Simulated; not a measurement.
Entries from a set of simulations; values are calculated unless marked as measured.

**Quasi-harmonic thermodynamics of TcSn (hypothetical, Pm-3m)**

It takes space group Pm-3m (No. 221, cubic). The conventional cell has a = 3.221 Å, b = 3.221 Å, c = 3.221 Å, α = 90.00°, β = 90.00°, γ = 90.00°. Nearest to Sn lie 8 Tc at 2.79 Å. Nearest to Tc lie 8 Sn at 2.79 Å. Farther neighbours are not listed.

```xyz
2
Lattice="3.2212 0.0000 0.0000 0.0000 3.2212 0.0000 0.0000 0.0000 3.2212" Properties=species:S:1:pos:R:3 pbc="T T T"
Sn    0.0000    0.0000    0.0000
Tc    1.6106    1.6106    1.6106
```

```
method                                           : DFT PBEsol, scalar-relativistic, plane waves, PAW (and 1 further level or step)
program                                          : unnamed code
settings of one run                              : cutoff 580 eV, 16×16×16 k-mesh, Methfessel-Paxton occupations, smearing width 0.2 eV, highest temperature 700 K, 2×2×2 q-mesh
cost                                             : 11 runs, 57 min in all on 4 threads of Arm Neoverse V2, shared host (the runs of this entry)
notes                                            : The structure was built from a prototype and need not be the compound’s stable phase. The program’s warnings: thermal expansion settings. C_P at room temperature is 102 % of the classical 3R an atom; C_V is 99 %, and the rest is expansion work. In this metal the study includes the electrons’ free energy, which adds a term that grows with temperature, so the heat capacities need not level off at 3R.
settings of these figures                        : PBEsol, 580 eV, k 16×16×16, q 2×2×2
volume expansion coefficient at 298 K            : 37.65 1e-6/K
C_P at 298 K                                     : 25.56 J/mol-atom/K
entropy at 298 K                                 : 39.23 J/mol-atom/K
isothermal bulk modulus at 298 K                 : 185.3 GPa
Grüneisen parameter at 298 K                     : 2.871
volume at 298 K                                  : 16.91 Å³/atom
principal linear expansion coefficients at 298 K : 12.55, 12.55, 12.55 1e-6/K
```

Near room temperature TcSn (hypothetical) expands by 37.6 × 10⁻⁶/K in volume by PBEsol, with C_P = 25.6 J/(mol K) per mole of atoms and B_T = 185 GPa. The q-mesh is coarse, and the expansion can converge slowly with it.

[Logs are printed without paths, hosts, clocks, repeated set-up lines and the standing remarks that a program may print on its own settings, such as how far it seeks lower states.]

[Hosts, paths, dates, database ids (printed as entryN), source tags and the programs' standing remarks are cut or masked in the printed files.]

[A step with changed settings may run another functional than the one named; its input shows which.]
